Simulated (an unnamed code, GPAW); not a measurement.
# Fe chain with one Au atom in line: current against bias, fitted and tested on a withheld row

System: Fe chain with one Au atom in line, 12 Fe and 1 Au in the cell. Cell as run: a = 9.000, b = 9.000, c = 29.592 Å, angles 90.0, 90.0, 90.0°, 13 atoms.

Method: unnamed-code plane waves; relaxation of the junction with the lead ends held; GPAW LCAO, PAW setups; Landauer transmission from Green's functions with principal layers (ASE), zero bias (GPAW 26.7.0). Settings shared by all rows: DZP basis, PBE, grid spacing 0.18 Å, smearing width 0.1 eV, energies (-2, 2, 0.025) eV, broadening 0.0001 eV, 1×1×3 SCF mesh, 17 k-points along the leads, period 6.78 Å, temperature 300 K, collinear spin, starting moments on Fe, summing to 36 μB. Spin-orbit coupling is left out, which matters for the heavy atoms here. The currents use the zero-bias T(E) throughout, which holds only while the bias is small against the distance to the nearest feature. One magnetic start was tried; another order may lie lower.

Current through one cell, from the zero-bias transmission. not self-consistent under bias; the bias window is split evenly.

The table, with one value held back:

| bias (V) | current (μA) |
| --- | --- |
| 0.1 | 5.0 |
| 0.2 | 10.0 |
| 0.5 | 24.8 |
| 1 | ? |
| 1.5 | 80.9 |
| 2 | 107.3 |

Q: Fit the rows given and predict the current at bias = 1 V.

**Law.** With a transmission fixed at zero bias and a window split evenly, the current is odd in the bias: the first term is the conductance and the next ones follow the change of the transmission across the window. In symbols, I = c1 V + c3 V³ + c5 V⁵, with current in μA.

**Fit.** Least squares on 5 rows gives c1 = 48.967, c3 = 3.5343 and c5 = -0.59086.

| bias (V) | computed | fit | computed − fit |
| --- | --- | --- | --- |
| 0.1 | 5.0 | 4.90 | 0.10 |
| 0.2 | 10.0 | 9.82 | 0.18 |
| 0.5 | 24.8 | 24.91 | -0.11 |
| 1.5 | 80.9 | 80.89 | 0.01 |
| 2 | 107.3 | 107.30 | 0.00 |

In this fit the linear term is a conductance of 0.632 G₀ (G₀ = 77.48 μS).

**Prediction.** At bias = 1 V the law predicts 51.91 μA. The computed value is 52.4 μA, 0.49 above the prediction (0.9 % of it). The row lies between fitted rows, so this is an interpolation. The miss is 4.7 times the rms residual of the fit, 0.10.

The run (GPAW, transmission, PBE, LCAO, spin-polarised, Fe12Au, 13 atoms, k-mesh 1×1×3, basis dzp, transverse mesh 1×1) took 15 min on 1 thread of Arm Neoverse N1, shared host.

[Hosts, paths, dates, database ids (printed as entryN), source tags and the programs' standing remarks are cut or masked in the printed files.]
